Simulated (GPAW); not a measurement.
# Screening of a field by 1T-GeS2 monolayer, part 2 of 2

How does 1T-GeS2 monolayer screen a perpendicular field?

GPAW 26.7.0; GPAW, PAW setups; layer in a repeated cell with vacuum, relaxation of atoms and in-plane cell (the session's first sound run).

So far, dipole along the normal (e·Å): step 2 (relaxation) 1.7e-4; step 3 (the slab's potential) 4.6e-4; step 4 (In a field) -0.0536; step 5 (field on) -0.0268.

### Step 7. Field on

File run.py:

```python
import json
import numpy as np
from ase import Atoms
from gpaw import GPAW, PW
from gpaw.external import ConstantElectricField

slab = Atoms(
    ['S', 'Ge', 'S'],
    positions=[
        [1.72118, 0.99373, 9.00000],
        [-0.00000, -0.00000, 10.39709],
        [0.00000, 1.98745, 11.79418]],
    cell=[[3.44236, 0.0, 0.0], [-1.72118, 2.98118, 0.0], [0.0, 0.0, 20.7942]],
    pbc=[True, True, False])

slab.calc = GPAW(mode=PW(400), xc='PBE', kpts={'size': (9, 9, 1), 'gamma': True},
                 occupations={'name': 'fermi-dirac', 'width': 0.05}, nbands='200%',
                 convergence={'density': 1e-05}, maxiter=200,
                 poissonsolver={'dipolelayer': 'xy'},
                 external=ConstantElectricField(0.05, [0, 0, 1]),
                 symmetry={'tolerance': 1e-3}, txt='slab.txt')
result = {}
energy = slab.get_potential_energy()
fermi = slab.calc.get_fermi_level()
v = slab.calc.get_electrostatic_potential().mean((0, 1)) - fermi
n = slab.calc.get_pseudo_density().mean((0, 1))
L = slab.cell[2, 2]
z = np.arange(len(v)) * L / len(v)
low, high = slab.positions[:, 2].min(), slab.positions[:, 2].max()
below, above = np.interp([low - 6.8, high + 6.8], z, v)
slopes = [np.interp(x, z, np.gradient(v, z)) for x in (low - 6.8, high + 6.8)]
eps = np.array([[slab.calc.get_eigenvalues(k, s) for k in range(len(slab.calc.get_ibz_k_points()))]
                for s in range(slab.calc.get_number_of_spins())]) - fermi
top, bottom = eps[eps < 0].max(), eps[eps > 0].min()
dipole = slab.get_dipole_moment()[2]
print(f'energy {energy:.4f} eV, Fermi level {fermi:.4f} eV, dipole {dipole:.5f} e A')
print(f'potential 6.8 A off the faces, from the Fermi level: lower {below:.4f} eV, upper {above:.4f} eV')
print(f'slope of the potential there: lower {slopes[0]:.5f}, upper {slopes[1]:.5f} eV/A')
print(f'nearest levels on the mesh: {top:.4f} and {bottom:.4f} eV')
print('magnetic moment', round(slab.get_magnetic_moment(), 3))
result.update(energy=energy, fermi=fermi, dipole=dipole, below=below, above=above, slopes=slopes, edges=[top, bottom],
              z=z.tolist(), v=v.tolist(), n=n.tolist(), positions=slab.positions.tolist(),
              forces=slab.get_forces(apply_constraint=False).tolist(), moments=slab.get_magnetic_moments().tolist())
json.dump(result, open('result.json', 'w'))
```

The run is started by

```sh
OMP_NUM_THREADS=1 OPENBLAS_NUM_THREADS=1 python run.py
```

Elapsed: 33 s, on 1 thread of Arm Neoverse V1, shared host; peak memory 0.25 GiB.

### Step 8. In a field

Edit run.py of step 7 so:

```diff
@@ -19,3 +19,3 @@
                  poissonsolver={'dipolelayer': 'xy'},
-                 external=ConstantElectricField(0.05, [0, 0, 1]),
+                 external=ConstantElectricField(0.1, [0, 0, 1]),
                  symmetry={'tolerance': 1e-3}, txt='slab.txt')
```

Run time: 33 s. Hardware: 1 thread; peak memory 0.25 GiB.

The dipole is now 0.0268 e Å, against 4.6e-4 in the run without a field.

### Step 9. In a field

Edit run.py of step 8 so:

```diff
@@ -19,3 +19,3 @@
                  poissonsolver={'dipolelayer': 'xy'},
-                 external=ConstantElectricField(0.1, [0, 0, 1]),
+                 external=ConstantElectricField(0.2, [0, 0, 1]),
                  symmetry={'tolerance': 1e-3}, txt='slab.txt')
```

The job ended after 33 s (1 thread; peak memory 0.25 GiB).

Electrostatic potential energy of an electron (without an applied field's), less the Fermi level, planar mean against z:

```csv
z (Å),"electrostatic potential energy of an electron (without an applied field's), less the Fermi level, planar mean (eV)"
0.0,6.06
0.5,6.53
1.0,6.53
1.5,6.53
2.0,6.53
2.5,6.53
3.0,6.53
3.5,6.53
4.0,6.53
4.5,6.53
5.0,6.53
5.5,6.53
6.0,6.53
6.5,6.51
7.0,6.44
7.5,6.10
8.0,4.51
8.5,-2.39
9.0,-15.1
9.5,-6.18
10.0,-8.84
10.5,-14.6
11.0,-5.93
11.5,-10.6
12.0,-11.7
12.5,0.804
13.0,4.59
13.5,5.38
14.0,5.54
14.5,5.58
15.0,5.58
15.5,5.59
16.0,5.59
16.5,5.59
17.0,5.59
17.5,5.59
18.0,5.59
18.5,5.59
19.0,5.59
19.5,5.59
20.0,5.59
20.5,5.69
```

The dipole is now 0.0536 e Å, against 4.6e-4 in the run without a field.

### Step 10. In a field

Edit run.py of step 9 so:

```diff
@@ -19,3 +19,3 @@
                  poissonsolver={'dipolelayer': 'xy'},
-                 external=ConstantElectricField(0.2, [0, 0, 1]),
+                 external=ConstantElectricField(0.3, [0, 0, 1]),
                  symmetry={'tolerance': 1e-3}, txt='slab.txt')
```

Wall time 33 s (1 thread); peak memory 0.25 GiB.

The dipole is now 0.0804 e Å, against 4.6e-4 in the run without a field.

### Step 11. The series

The members are put on one axis.

This step: induced dipole against applied field (GPAW 26.7.0).

Table of dipole along the normal by field:

```csv
field (V/Å),dipole along the normal (e·Å)
-0.200,-0.0536
-0.100,-0.0268
-0.050,-0.0134
0.000,4.6e-4
0.050,0.0134
0.100,0.0268
0.200,0.0536
0.300,0.0804
```

### Step 12. What came out

| Property | Result |
| --- | --- |
| work function, both faces (Fermi level placed in the gap by the smearing) | 6.06 eV |
| ionisation energy from the upper face (highest filled level on the mesh) | 6.47 eV |
| electron affinity from the upper face (lowest empty Kohn-Sham level on the mesh) | 5.66 eV |
| dipole along the normal | 4.6e-4 e Å, near the numerical noise |
| induced dipole per field | 0.268 e Å per V/Å |
| out-of-plane polarisability per area, α/(ε0 A) | 4.73 Å |

What this shows: The field induces 0.268 e Å per V/Å, a polarisable thickness α/(ε0 A) of 4.73 Å beside 2.79 Å between the outermost nuclei. A perfect conductor would give the distance between its two image planes; a dielectric of thickness t gives t(1 - 1/ε). The levels nearest the Fermi level on the mesh lie 0.816 eV apart, so the slab is gapped there: the smearing puts the Fermi level inside the gap, and from either face the ionisation energy is the work function plus 0.41 eV. Both are Kohn-Sham levels on the mesh, and semilocal gaps are too small, so the affinity tends to come out too large and the ionisation energy too small. The induced dipole is linear in the field over this range. The small printed dipole stands for a step of -8.0 meV from the lower to the upper face, and the probes find 3.4 meV; values this small are near the numerical noise of both. The layer's cell and atoms come from the relaxation; spin-orbit coupling and temperature are left out.

[Logs are printed without paths, hosts, clocks, repeated set-up lines and the standing remarks that a program may print on its own settings, such as how far it seeks lower states.]

[Hosts, paths, dates, database ids (printed as entryN), source tags and the programs' standing remarks are cut or masked in the printed files.]
